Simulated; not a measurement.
Entries from a set of simulations; values are calculated unless marked as measured.

```
Pb(100) slab, 3 layers: from the cell to its phonons
1.0
     2.37574    2.37574    0.00000
    -2.37574    2.37574    0.00000
     0.00000    0.00000   33.70000
Pb
3
Direct
  0.00000 0.00000 0.19253
  0.50000 0.50000 0.26632
  0.00000 0.00000 0.34012
# method: DFT PBEsol, scalar-relativistic, plane waves, PAW; PAW set soft_1
# program: unnamed code
# settings of one run: cutoff 420 eV, 12×12×1 k-mesh, 4×4×1 q-mesh, Methfessel-Paxton occupations, smearing width 0.2 eV, PAW set soft 1
# cost: 4 runs, 16 min in all on 4 threads of Arm Neoverse V1, shared host (the runs of this entry)
# notes: Values taken over the cell’s volume include its vacuum. The program’s warnings: eigensolver not converged, symmetry narrowed by fft grid and vibrations at or below zero. With no gap, or one that is small against the smearing, the frequencies hang on the k mesh and the smearing, most of all near Kohn anomalies. In a sheet or slab the interpolated bending branch near Γ is rough, since the rotational sum rule isn’t imposed. Spin-orbit coupling is left out, which can matter for the heavy elements here. The PAW files were made for PBE and serve the other functionals too. A phonon run warned that its eigensolver left some bands unconverged in a pass. [rest of the remark cut]
# space group after relaxation (within 0.01 Å): P4/mmm
# area per atom: 3.76 Å²
# electronic character: no gap on this mesh
# highest optical mode at the zone centre (no LO-TO term): 74.3 cm⁻¹
# lowest optical zone-centre mode: 24.9 cm⁻¹
# lowest mode on the q mesh (acoustic modes at Γ apart): -7.4 cm⁻¹
# highest frequency on the path or at a solved wavevector: 95.6 cm⁻¹
# imaginary modes on the 4×4×1 q mesh: one or more, weakly
```

[Logs are printed without paths, hosts, clocks, repeated set-up lines and the standing remarks that a program may print on its own settings, such as how far it seeks lower states.]

[Hosts, paths, dates, database ids (printed as entryN), source tags and the programs' standing remarks are cut or masked in the printed files.]
